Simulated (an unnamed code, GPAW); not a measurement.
# stilbene-4,4'-dithiol between two Pt chains: relaxation, then transmission at several levels, part 2 of 4

Aim: the conductance of stilbene-4,4'-dithiol between two Pt chains after relaxation, and whether geometry, basis or functional moves it most.

GPAW 26.7.0 and the unnamed code; unnamed-code plane waves; relaxation of the junction with the lead ends held (the session's first sound run).

So far. Step 2 (Relaxation): The relaxation lowered the energy of the cell by 2.44 eV.

## 3. Plane-wave reference (PBE)

A plane-wave run comes first: its basis does not favour the atoms, so it serves as the reference for the orbital bases.

This step: unnamed-code plane waves; Landauer transmission by layers, zero bias (unnamed code).

input.yaml

```yaml
crystal:
  lattice:
    - [13.390681609, 0.0, 0.0]
    - [0.0, 10.8212116459, 0.0]
    - [0.0, 0.0, 50.8674467416]
  atoms:
    - { symbol: Pt, position: [0.5, 0.5, 0.023590726] }
    - { symbol: Pt, position: [0.5, 0.5, 0.0707721781] }
    - { symbol: Pt, position: [0.5, 0.5, 0.1179536302] }
    - { symbol: Pt, position: [0.5, 0.5, 0.1651350822] }
    - { symbol: Pt, position: [0.5, 0.5, 0.2123165343] }
    - { symbol: Pt, position: [0.5, 0.5, 0.2594979863] }
    - { symbol: Pt, position: [0.403567785, 0.4529059785, 0.2975900901] }
    - { symbol: Pt, position: [0.4362716747, 0.4901584456, 0.3436001816] }
    - { symbol: S, position: [0.3414912648, 0.4738719799, 0.37795598] }
    - { symbol: H, position: [0.5476924845, 0.4811283435, 0.4045045944] }
    - { symbol: C, position: [0.3874762965, 0.4668948145, 0.4102175087] }
    - { symbol: C, position: [0.4879102582, 0.4738654915, 0.4189715089] }
    - { symbol: H, position: [0.2338140373, 0.4503376502, 0.4232450317] }
    - { symbol: C, position: [0.3114999635, 0.4566084234, 0.4295620286] }
    - { symbol: C, position: [0.5103404578, 0.4720922101, 0.4455618235] }
    - { symbol: H, position: [0.588549398, 0.4782515726, 0.4514445596] }
    - { symbol: C, position: [0.3347340276, 0.455550935, 0.4560153353] }
    - { symbol: C, position: [0.4346984392, 0.4635390774, 0.4651756843] }
    - { symbol: H, position: [0.2744380885, 0.4483635324, 0.4703805295] }
    - { symbol: C, position: [0.4516304415, 0.4629544416, 0.4932506983] }
    - { symbol: H, position: [0.6094811672, 0.4691584284, 0.4946757639] }
    - { symbol: H, position: [0.3831424924, 0.458697154, 0.504955063] }
    - { symbol: C, position: [0.5409999674, 0.466605619, 0.5064028941] }
    - { symbol: H, position: [0.718761545, 0.4655560091, 0.5289723471] }
    - { symbol: C, position: [0.5582349165, 0.4672214264, 0.5344629439] }
    - { symbol: C, position: [0.6586529225, 0.4669993912, 0.5434685974] }
    - { symbol: H, position: [0.4042428878, 0.4686519976, 0.5484420377] }
    - { symbol: C, position: [0.4827573953, 0.4685697388, 0.5541893313] }
    - { symbol: C, position: [0.6823892468, 0.4684284047, 0.5698800717] }
    - { symbol: H, position: [0.7603782057, 0.4681590319, 0.5760865251] }
    - { symbol: C, position: [0.5056692053, 0.4707674866, 0.5807621465] }
    - { symbol: C, position: [0.6064471409, 0.4713851182, 0.5893564442] }
    - { symbol: H, position: [0.4459428625, 0.4723156401, 0.5953234512] }
    - { symbol: S, position: [0.6529883082, 0.4794272097, 0.6215564148] }
    - { symbol: Pt, position: [0.5589765886, 0.489367488, 0.6561557239] }
    - { symbol: Pt, position: [0.5946823243, 0.4538098871, 0.70207477] }
    - { symbol: Pt, position: [0.5, 0.5, 0.7405020137] }
    - { symbol: Pt, position: [0.5, 0.5, 0.7876834657] }
    - { symbol: Pt, position: [0.5, 0.5, 0.8348649178] }
    - { symbol: Pt, position: [0.5, 0.5, 0.8820463698] }
    - { symbol: Pt, position: [0.5, 0.5, 0.9292278219] }
    - { symbol: Pt, position: [0.5, 0.5, 0.976409274] }
kpoints:
  mp_grid: { grid: [1, 1, 2] }
hamiltonian:
  xc: pbe
scf:
  occupations: { method: fermi_dirac, width: 0.1 }
output:
  transmission:
    leads: [[0, 1]]
    e_range: [-2, 2]
    de: 0.025
    kmesh: [1, 1]
    reduced_basis: true
  write_potential: true
  write_density: true
  volumetric_format: npy
```

Started as:

```bash
$ dft run input.yaml --threads 4 --pin off --max-ram 8192MiB --backend cpu --events-out ev --progress --plain --runs-dir out
```

Numbers of over 12 decimals in the logs are rounded to 6 here.

Output:

```text
Engine: dft, aarch64-unknown-linux-gnu
Pseudopotentials: kind: paw
Pseudopotential: Pt, paw, valence charge 18, recommended cutoff 420 eV (normal), Pt.paw
Pseudopotential: S, paw, valence charge 6, recommended cutoff 420 eV (normal), S.paw
Pseudopotential: H, paw, valence charge 1, recommended cutoff 420 eV (normal), H.paw
Pseudopotential: C, paw, valence charge 4, recommended cutoff 420 eV (normal), C.paw
Functional definition: PBE
  parameter kappa = 0.804
  parameter beta = 0.066725
  exchange = pbe_x(kappa = kappa, mu = beta*pi^2/3)
  correlation = pbe_c(beta = beta)
Crystal: 42 atoms, lattice volume = 7370.866 Å³
Basis set: ecut = 420 eV, 144071 PW (Γ)
Bands: 225, of which v1, the nominal top of the filled ones, is band 183 counted from 1 (182 counted from 0)
Symmetry: 1 space group operations
Space group: P1 (ITA 1), of the structure as read, at distance tolerance 1.9e-4 Å
k-points: 2
Non-local potential: Pt, projectors of the file, l = 0: 3, l = 1: 2, l = 2: 2, l = 3: 1
Non-local potential: S, projectors of the file, l = 0: 2, l = 1: 2, l = 2: 2
Non-local potential: H, projectors of the file, l = 0: 2, l = 1: 1
Non-local potential: C, projectors of the file, l = 0: 2, l = 1: 2, l = 2: 1
PAW form: soft (Blöchl's): semilocal exchange-correlation on the pseudo side does not see the compensation charge
PAW one-centre angular grid: Pt, 590 points (default); XC on 64 Gauss nodes
PAW one-centre angular grid: S, 110 points (default); XC on 64 Gauss nodes
PAW one-centre angular grid: H, 110 points (default); XC on 64 Gauss nodes
PAW one-centre angular grid: C, 110 points (default); XC on 64 Gauss nodes
Initial density: superposition of atomic densities (neutral atoms: chi_scale 0, normalization atom), corrected by the library's trained network
Initial wavefunctions: pseudopotential atomic-orbital guess
Functional: x = pbe(κ = 0.804, μ = 0.219515), c = pbe(β = 0.066725)
SCF iter   1: F=—  HF=-205805.782543 eV  |F-HF|=—  |Δ(HF+E_count)|=         —  Δρ=1.11e-2  dr2=1.14e2  ethr=1.77e-3  ⟨swp⟩=16.5  Hψ=3980  notcnv=0  defer=38
preconditioner: auto → LDOS  [metal: Δε(μ)=0.046 eV  Ē_g=6.878 eV  σ=0.100 eV  W_gap=0.11  n_scr=564 (ndim 8)  ℏωp=6.7 eV  f_vac=0.840  D(μ)=37.56/eV (n_scr^D=108)  β→1.0]
SCF iter   2: F=—  HF=-205803.597856 eV  |F-HF|=—  |Δ(HF+E_count)|=    2.18e0  Δρ=4.38e-3  dr2=2.09e0  ethr=1.77e-3  ⟨swp⟩=4.0  Hψ=1078  notcnv=0  defer=48
SCF iter   3: F=—  HF=-205803.755253 eV  |F-HF|=—  |Δ(HF+E_count)|=   1.57e-1  Δρ=1.74e-3  dr2=2.92e-1  ethr=5.70e-4  ⟨swp⟩=3.5  Hψ=1168  notcnv=0  defer=42
SCF iter   4: F=—  HF=-205803.728934 eV  |F-HF|=—  |Δ(HF+E_count)|=   2.63e-2  Δρ=4.57e-4  dr2=3.01e-2  ethr=7.98e-5  ⟨swp⟩=2.5  Hψ=1044  notcnv=0  defer=42
SCF iter   5: F=—  HF=-205803.732546 eV  |F-HF|=—  |Δ(HF+E_count)|=   3.61e-3  Δρ=2.46e-4  dr2=8.68e-3  ethr=8.23e-6  ⟨swp⟩=2.0  Hψ=1044  notcnv=0  defer=42
SCF iter   6: F=—  HF=-205803.732291 eV  |F-HF|=—  |Δ(HF+E_count)|=   2.55e-4  Δρ=1.02e-4  dr2=1.53e-3  ethr=2.37e-6  ⟨swp⟩=2.0  Hψ=1046  notcnv=0  defer=42
SCF iter   7: F=—  HF=-205803.732476 eV  |F-HF|=—  |Δ(HF+E_count)|=   1.84e-4  Δρ=3.77e-5  dr2=1.86e-4  ethr=4.17e-7  ⟨swp⟩=2.0  Hψ=1053  notcnv=0  defer=42
SCF iter   8: F=—  HF=-205803.732706 eV  |F-HF|=—  |Δ(HF+E_count)|=   2.30e-4  Δρ=1.56e-5  dr2=3.62e-5  ethr=5.09e-8  ⟨swp⟩=2.0  Hψ=1023  notcnv=0  defer=42
SCF iter   9: F=—  HF=-205803.731365 eV  |F-HF|=—  |Δ(HF+E_count)|=   1.34e-3  Δρ=7.49e-6  dr2=9.05e-6  ethr=9.88e-9  ⟨swp⟩=3.0  Hψ=1137  notcnv=0  defer=42
SCF iter  10: F=—  HF=-205803.731377 eV  |F-HF|=—  |Δ(HF+E_count)|=   1.21e-5  Δρ=3.54e-6  dr2=2.06e-6  ethr=2.47e-9  ⟨swp⟩=2.0  Hψ=1046  notcnv=0  defer=42
SCF iter  11: F=—  HF=-205803.731382 eV  |F-HF|=—  |Δ(HF+E_count)|=   4.83e-6  Δρ=1.65e-6  dr2=4.16e-7  ethr=5.62e-10  ⟨swp⟩=2.0  Hψ=953  notcnv=0  defer=42
SCF iter  12: F=-205803.731386 eV  HF=-205803.731385 eV  |F-HF|=3.62e-7  |Δ(HF+E_count)|=   3.02e-6  Δρ=6.41e-7  dr2=5.63e-8  ethr=2.73e-11  ⟨swp⟩=76.5  Hψ=2793  notcnv=0
SCF 1 converged in 12 iterations: F = -205803.731386 eV  dr2 = 5.63e-8
[...]
WARN: The input density's exchange-correlation potential varies sharply where the density is thin. Do not read a vacuum level from v_tot or v_xc, or from such a field of the output density. On a cell that repeats whose density bears no net charge and no dipole along the vacuum's axis use v_es (v_loc + v_h of the components); under efield.dipole_correction with no amplitude use v_es + v_field, which holds any external [...]
SCF converged after 12 iterations
the last check of whether an eigenvalue changes by more than its tolerance under the output density was not made (no_room)
Free energy (F): -205803.731386 eV
Harris-Foulkes:  -205803.731385 eV  (|F-HF|=3.62e-7)
Internal energy: -205802.646486 eV  (E = F + TS)
E sigma→0 (E₀):  -205803.188936 eV
Entropy (-TS):   -1.084900 eV (-25.831 meV/atom)
Fermi energy:    -4.419127 eV
--- Per-component energies (eV) ---
  E_band       = -10591.205488
  E_kinetic    = 11784.027853
  E_local      = -130269.038228  (includes V_loc(G=0)·N_el)
  E_nonlocal   = 3685.990012
  E_hartree    = 57433.587553
  E_xc         = -5090.457144
  E_vxc        = -5889.239354  (∫ρ·V_xc dr)
  E_paw        = -153880.043425  (= ΣΔE_a)
  E_vpaw       = -4770.096931  (= ΣTr[D̂ρ^β])
  E_aug_tail   = -0.010444  (compensation charges beyond the density's cutoff)
  E_ewald      = 10533.297337
  E_smearing   = -1.084900  (= −TS)
  E_closure    = 0.000000  (closes the sum)
  Σ components = -205803.731386   (vs F -205803.731386, Δ=0.00e0)
--- Band table (eV) ---
  k-point 0: bands = [... 179 lower, -4.6044, -4.5915, -4.5188, -4.4964, -4.3718, -4.2925, -4.2671, -4.2305, ... 38 higher]
  k-point 1: bands = [... 179 lower, -4.6128, -4.5579, -4.5291, -4.4686, -4.4266, -4.2939, -4.2869, -4.1710, ... 38 higher]
Error: transmission: the layers need 6.94 GiB and 6.87 GiB are left: raise the memory limit; a lower cutoff, a narrower range of energies or a smaller cross-section takes less, and so, most of all in a narrow cell, do fewer energies or wavevectors
```

The job ended after 10 min (4 threads of Arm Neoverse N1, shared host; peak memory 7.2 GiB).

Reading the cycles: dr2 is the Hartree energy of the density residual (eV), the measure of convergence; HF is the Harris–Foulkes estimate of the energy, which meets the free energy F at convergence.

The run ended with an error after its SCF cycle had converged; no result of it is taken.

The program's message: “Error: transmission: the layers need 6.94 GiB and 6.87 GiB are left: raise the memory limit; a lower cutoff, a narrower range of energies or a smaller cross-section takes less, and so, most of all in …”

## 4. GPAW, dzp

Localised orbitals split the wire into layers that couple to their neighbours alone, which is what the Green's function method needs; double zeta with polarisation is the usual level for numbers.

This step: GPAW LCAO, PAW setups; Landauer transmission from Green's functions with principal layers (ASE), zero bias (GPAW 26.7.0).

run.py

```python
import json
import numpy as np
from ase import Atoms
from ase.transport.calculators import TransportCalculator
from gpaw import GPAW, FermiDirac
from gpaw.lcao.tools import get_lcao_hamiltonian
from scipy.linalg import eigh

# The junction with lead layers at both ends, along the third cell vector
device = Atoms(
    ['Pt', 'Pt', 'Pt', 'Pt', 'Pt', 'Pt', 'Pt', 'Pt', 'S', 'H', 'C', 'C', 'H', 'C', 'C', 'H', 'C', 'C', 'H', 'C', 'H', 'H', 'C', 'H', 'C', 'C', 'H', 'C', 'C', 'H', 'C', 'C', 'H', 'S', 'Pt', 'Pt', 'Pt', 'Pt', 'Pt', 'Pt', 'Pt', 'Pt'],
    positions=[
        [6.69534, 5.41061, 1.20000],
        [6.69534, 5.41061, 3.60000],
        [6.69534, 5.41061, 6.00000],
        [6.69534, 5.41061, 8.40000],
        [6.69534, 5.41061, 10.80000],
        [6.69534, 5.41061, 13.20000],
        [5.40405, 4.90099, 15.13765],
        [5.84198, 5.30411, 17.47806],
        [4.57280, 5.12787, 19.22566],
        [7.33398, 5.20639, 20.57612],
        [5.18857, 5.05237, 20.86672],
        [6.53345, 5.12780, 21.31201],
        [3.13093, 4.87320, 21.52939],
        [4.17120, 4.94106, 21.85072],
        [6.83381, 5.10861, 22.66459],
        [7.88108, 5.17526, 22.96383],
        [4.48232, 4.92961, 23.19634],
        [5.82091, 5.01605, 23.66230],
        [3.67491, 4.85184, 23.92706],
        [6.04764, 5.00973, 25.09040],
        [8.16137, 5.07686, 25.16289],
        [5.13054, 4.96366, 25.68577],
        [7.24436, 5.04924, 25.75942],
        [9.62471, 5.03788, 26.90747],
        [7.47515, 5.05590, 27.18677],
        [8.81981, 5.05350, 27.64486],
        [5.41309, 5.07138, 27.89785],
        [6.46445, 5.07049, 28.19020],
        [9.13766, 5.06896, 28.98834],
        [10.18198, 5.06605, 29.30405],
        [6.77126, 5.09427, 29.54189],
        [8.12074, 5.10096, 29.97906],
        [5.97148, 5.11103, 30.28258],
        [8.74396, 5.18798, 31.61699],
        [7.48508, 5.29555, 33.37697],
        [7.96320, 4.91077, 35.71275],
        [6.69534, 5.41061, 37.66745],
        [6.69534, 5.41061, 40.06745],
        [6.69534, 5.41061, 42.46745],
        [6.69534, 5.41061, 44.86745],
        [6.69534, 5.41061, 47.26745],
        [6.69534, 5.41061, 49.66745]],
    cell=[[13.39068, 0.0, 0.0], [0.0, 10.82121, 0.0], [0.0, 0.0, 50.86745]],
    pbc=True)

# One principal layer of the lead: the first 5 atoms of the device
lead = Atoms(
    ['Pt', 'Pt', 'Pt', 'Pt', 'Pt'],
    positions=[
        [6.69534, 5.41061, 1.20000],
        [6.69534, 5.41061, 3.60000],
        [6.69534, 5.41061, 6.00000],
        [6.69534, 5.41061, 8.40000],
        [6.69534, 5.41061, 10.80000]],
    cell=[[13.39068, 0.0, 0.0], [0.0, 10.82121, 0.0], [0.0, 0.0, 12.0]],
    pbc=True)

settings = dict(mode='lcao', basis='dzp', xc='PBE', h=0.2,
                occupations=FermiDirac(0.1), maxiter=250,
                mixer=dict(beta=0.1, nmaxold=8, weight=100.0),
                convergence=dict(density=0.0001))
energies = np.arange(-2, 2 + 1e-9, 0.025)
eta = 0.0001
n1, n2 = 1, 1
# k and -k transmit alike, so half of the mesh across the current serves
mesh = [(i, j) for i in range(n1) for j in range(n2) if (i, j) <= (-i % n1, -j % n2)]
weights = np.array([1 if (i, j) == (-i % n1, -j % n2) else 2 for i, j in mesh]) / (n1 * n2)

# [... helper functions left out ...]
fermi_lead = ground_state(lead, (1, 1, 10), 'lead.txt')
fermi_device = ground_state(device, (1, 1, 2), 'device.txt')
# [... loop over the mesh left out, but for ...]
        # Shift the lead onto the potential of the device's first layer
        shift = ((H[:, 0, 0] - H0[:, 0, 0]) / S0[0, 0]).real.mean()
# [...]
kT = 8.617333e-5 * 300
bias = [0.1, 0.2, 0.5, 1.0, 1.5, 2.0]
# [... integrals and printing left out ...]
```

Started as:

```bash
$ OMP_NUM_THREADS=1 OPENBLAS_NUM_THREADS=1 python run.py
```

Output:

```text
basis functions: device 690, principal layer 135
Fermi level: lead -5.1301 eV, device -4.6066 eV; lead shifted by -0.0059 eV
largest coupling past the next layer 8.09e-06 eV, largest misfit of the first layer 0.097 eV
  E-E_F (eV)   T (one spin)  [channel counts left out]
    -2.000    6.9759e-01
    -1.975    6.9444e-01
    -1.950    6.9181e-01
    -1.925    6.8947e-01
    -1.900    6.8720e-01
    -1.875    6.8477e-01
    -1.850    6.8200e-01
    -1.825    6.7870e-01
    -1.800    6.7467e-01
    -1.775    6.6971e-01
    -1.750    6.6355e-01
    -1.725    6.5578e-01
    -1.700    6.4587e-01
    -1.675    6.3358e-01
    -1.650    6.2276e-01
    -1.625    6.4363e-01
[...]
1.825    3.5082e-04
     1.850    1.2628e-03
     1.875    7.8459e-01
     1.900    1.0429e-03
     1.925    2.3455e-04
     1.950    9.3738e-05
     1.975    4.7328e-05
     2.000    2.7115e-05
conductance at 300 K: 0.79809 G0 a cell; thermopower 17.17 uV/K
current from the zero-bias T(E) at 0.1 V: 6.0285 uA
current from the zero-bias T(E) at 0.2 V: 11.322 uA
current from the zero-bias T(E) at 0.5 V: 25.673 uA
current from the zero-bias T(E) at 1.0 V: 41.233 uA
current from the zero-bias T(E) at 1.5 V: 46.067 uA
current from the zero-bias T(E) at 2.0 V: 49.288 uA
```

This step gave:

```
conductance                                    : 0.7981 G₀
thermopower                                    : 17.17 μV/K
largest coupling past the next principal layer : 8.09e-6 eV
largest misfit of the first principal layer    : 0.09669 eV
shift that aligns the lead                     : -0.005925 eV
basis functions of the junction                : 690
basis functions of a principal layer           : 135
transmission at the Fermi level (one spin)     : 0.8611
```

One spin. Transmission, zone mean against energy, zero at the Fermi level:

| energy (eV) | transmission, zone mean |
| --- | --- |
| -2.000 | 0.698 |
| -1.800 | 0.675 |
| -1.600 | 0.716 |
| -1.400 | 0.324 |
| -1.200 | 0.981 |
| -1.000 | 0.110 |
| -0.800 | 0.208 |
| -0.600 | 0.246 |
| -0.400 | 0.688 |
| -0.300 | 0.950 |
| -0.200 | 0.441 |
| -0.025 | 0.981 |
| 0.000 | 0.861 |
| 0.200 | 0.947 |
| 0.400 | 0.0178 |
| 0.600 | 0.00195 |
| 0.800 | 5.1e-4 |
| 1.000 | 1.1e-4 |
| 1.200 | 4.1e-5 |
| 1.400 | 2.6e-5 |
| 1.600 | 3.0e-5 |
| 1.800 | 1.7e-4 |
| 1.875 | 0.785 |
| 2.000 | 2.7e-5 |

Not self-consistent under bias; the bias window is split evenly. Table of current through one cell, from the zero-bias transmission by bias:

| bias (V) | current through one cell, from the zero-bias transmission (μA) |
| --- | --- |
| 0.100 | 6.03 |
| 0.200 | 11.3 |
| 0.500 | 25.7 |
| 1.000 | 41.2 |
| 1.500 | 46.1 |
| 2.000 | 49.3 |

The transmission of the three most open eigenchannels by energy, zero at the Fermi level:

| energy (eV) | channel 1 | channel 2 | channel 3 |
| --- | --- | --- | --- |
| -2.000 | 0.698 | 1.9e-6 | 5.3e-8 |
| -1.900 | 0.687 | 2.7e-6 | 9.3e-8 |
| -1.800 | 0.675 | 4.0e-6 | 2.2e-7 |
| -1.700 | 0.646 | 6.2e-6 | 1.2e-6 |
| -1.600 | 0.716 | 2.9e-5 | 2.6e-6 |
| -1.500 | 0.491 | 5.6e-6 | 2.9e-6 |
| -1.400 | 0.324 | 2.8e-6 | 2.5e-6 |
| -1.300 | 0.403 | 1.2e-6 | 6.8e-7 |
| -1.200 | 0.981 | 3.6e-6 | 1.9e-6 |
| -1.100 | 0.116 | 9.2e-6 | 5.4e-6 |
| -1.000 | 0.110 | 5.4e-6 | 2.4e-6 |
| -0.900 | 0.152 | 4.8e-6 | 1.3e-6 |
| -0.800 | 0.208 | 3.7e-6 | 9.0e-7 |
| -0.700 | 0.210 | 2.3e-6 | 8.1e-7 |
| -0.600 | 0.246 | 1.4e-6 | 7.6e-7 |
| -0.500 | 0.304 | 1.0e-6 | 7.3e-7 |
| -0.400 | 0.688 | 6.3e-7 | 5.3e-7 |
| -0.300 | 0.950 | 6.2e-7 | 4.1e-7 |
| -0.200 | 0.441 | 1.3e-6 | 1.0e-8 |
| -0.100 | 0.642 | 1.2e-6 | 3.1e-9 |
| 0.000 | 0.861 | 9.0e-7 | 1.5e-9 |
| 0.100 | 0.513 | 6.3e-7 | 6.8e-10 |
| 0.200 | 0.947 | 4.5e-7 | 2.5e-10 |
| 0.300 | 0.162 | 3.1e-7 | 4.5e-11 |
| 0.400 | 0.0178 | 2.2e-7 | 3.2e-11 |
| 0.500 | 0.00478 | 1.9e-7 | 1.6e-11 |
| 0.600 | 0.00195 | 1.5e-7 | 6.7e-12 |
| 0.700 | 0.00106 | 6.8e-8 | 1.2e-12 |
| 0.800 | 5.1e-4 | 0 | 0 |
| 0.900 | 2.2e-4 | 0 | 0 |
| 1.000 | 1.1e-4 | 0 | 0 |
| 1.100 | 6.3e-5 | 0 | 0 |
| 1.200 | 4.1e-5 | 0 | 0 |
| 1.300 | 3.1e-5 | 0 | 0 |
| 1.400 | 2.6e-5 | 0 | 0 |
| 1.500 | 2.5e-5 | 0 | 0 |
| 1.600 | 3.0e-5 | 0 | 0 |
| 1.700 | 4.8e-5 | 0 | 0 |
| 1.800 | 1.7e-4 | 0 | 0 |
| 1.900 | 0.00104 | 0 | 0 |
| 2.000 | 2.7e-5 | 0 | 0 |

Couplings past the next layer reach 8.1e-6 eV, small enough to drop; the matrix elements of the cell's first layer differ from the bulk lead's by up to 0.097 eV. That layer keeps its own values in the calculation, and only beyond it is the lead taken as perfect. The Fermi levels of lead and junction count from different zeros of potential, one for each periodic cell; with both set to zero, the small remaining shift is what aligns them. Without spin-orbit coupling, which is large for these atoms, channel counts and T are those of the scalar-relativistic bands. By hand: G = 0.7981 × 77.48 μS = 61.8 μS, a resistance of 16.2 kΩ; at 0.1 V a linear junction would pass 6.18 μA, and the integral over the bias window gives 6.03 μA. Mott's formula, S = -(π²/3)(k_B²T/e) d ln T/dE, has the prefactor 7.33 μV/K·eV at 300 K; T = 0.9812 at -0.025 eV and 0.7124 at 0.025 eV give a slope of -6.40 per eV and S = 46.9 μV/K, beside 17.2 μV/K from the thermal integral, which interpolates the same grid.

(Continued in part 3 of 4.)

[Logs are printed without paths, hosts, clocks, repeated set-up lines and the standing remarks that a program may print on its own settings, such as how far it seeks lower states.]

[Hosts, paths, dates, database ids (printed as entryN), source tags and the programs' standing remarks are cut or masked in the printed files.]
